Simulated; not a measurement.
Entries from a set of simulations; values are calculated unless marked as measured.

## The 1T-MnSeTe monolayer under a gate

The cell holds 3 atoms: 1 Te, 1 Mn and 1 Se. Its edges and angles: a = 3.616 Å, b = 3.616 Å, c = 35.975 Å, α = 90.0°, β = 90.0°, γ = 120.0°. Vacuum lies along c.

```
method                                          : plane-wave DFT, PBE-D3(BJ), built-in PAW (and 2 further levels or steps)
program                                         : unnamed code
settings of one run                             : cutoff 420 eV, 48×48×1 k-mesh, Fermi-Dirac occupations, smearing width 0.02585 eV, collinear spin, 1 layers, stack 1T-MnSeTe monolayer, gates one, above, added electrons 0, PAW set soft 2, distance from the layer to a gate 4.5 Å, starting moments -0.1 2.98 -0.06 μB
cost                                            : 11 runs, 60 min in all on 4 threads of Arm Neoverse V1, shared host (the runs of this entry)
notes                                           : The run is spin-polarised, with a total moment of 3.02 μB a cell (absolute 3.54). The program’s warnings: dispersion switch in reach and xc potential rough in thin density. Spin-orbit coupling is left out, which matters for the bands of elements this heavy.
gap with uncharged gates                        : none
gate voltage at 6×10¹³ holes per cm²            : -3.77 V
gate voltage at 11×10¹³ electrons per cm²       : +6.65 V
total capacitance near 9×10¹³ electrons per cm² : 2.71 µF/cm²
```

Putting 11×10¹³ electrons per cm² on the layer takes +6.65 V on the gate; how far the Fermi level moves against the bands is taken for single layers without spin and with an even electron count alone. Plates 4.5 Å apart would give 1.97 µF/cm² in vacuum; the computed total runs from 2.5 to 2.71 µF/cm². A value over that of the plates means that the screening charge has its centre outside the outer atoms; a low density of states works the other way.

[Logs are printed without paths, hosts, clocks, repeated set-up lines and the standing remarks that a program may print on its own settings, such as how far it seeks lower states.]

[Hosts, paths, dates, database ids (printed as entryN), source tags and the programs' standing remarks are cut or masked in the printed files.]

[Maps of the electrostatic potential energy from the program leave out the sawtooth potential of an applied field or a dipole correction, so their vacuum need not be flat; planar profiles and work functions include it.]
